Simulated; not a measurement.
Computed results, one entry a study.

## Stack of 1T-BiTeI under honeycomb PbTe, shifted by a third of the diagonal in a perpendicular field

The cell holds 5 atoms: 1 I, 1 Bi, 2 Te and 1 Pb. Cell: a = 4.255 Å, b = 4.255 Å, c = 26.298 Å, α = 90.0°, β = 90.0°, γ = 120.0°. Regions: layer 1: 1T-BiTeI, 3 atoms (1 I, 1 Bi and 1 Te); layer 2: honeycomb PbTe, 2 atoms (1 Te and 1 Pb). Vacuum lies along c.

```yaml
method: plane-wave DFT, LDA, built-in PAW (and 4 further levels or steps)
program: unnamed code
settings_of_one_run: cutoff 420 eV, 12×12×1 k-mesh, smearing width 0.02585 eV, 2 layers
cost: 12 runs, 17 min in all on 4 threads of AMD EPYC 7R43, shared host (the runs of this entry)
notes: The program’s warnings: xc potential rough in thin density. Semilocal functionals give gaps that are too small, and excitons are not included. The field series itself is without spin-orbit coupling.
gap_without_field: 0.920 eV
ionisation_energy_upper_face: 4.04 eV
electron_affinity_upper_face: 3.12 eV
step_between_the_vacuum_levels: -1.36 eV
equivalent_conductor_thickness_atoms_held: 10.5 Å
equivalent_conductor_thickness_atoms_relaxed: 10.6 Å
largest_split_over_2k_that_stays_linear_in_k_at_0p1_v_a: 1.33 eV Å
```

The induced dipole equals that of a perfect conductor 10.54 Å thick, while the outer atoms lie 8.30 Å apart; an out-of-plane ε follows only once a thickness t is chosen, by 1 − 1/ε = 10.54 Å / t. The two faces differ: the vacuum level above lies 1.36 eV lower than the one below.

[Logs are printed without paths, hosts, clocks, repeated set-up lines and the standing remarks that a program may print on its own settings, such as how far it seeks lower states.]

[Hosts, paths, dates, database ids (printed as entryN), source tags and the programs' standing remarks are cut or masked in the printed files.]

[Maps of the electrostatic potential energy from the program leave out the sawtooth potential of an applied field or a dipole correction, so their vacuum need not be flat; planar profiles and work functions include it.]
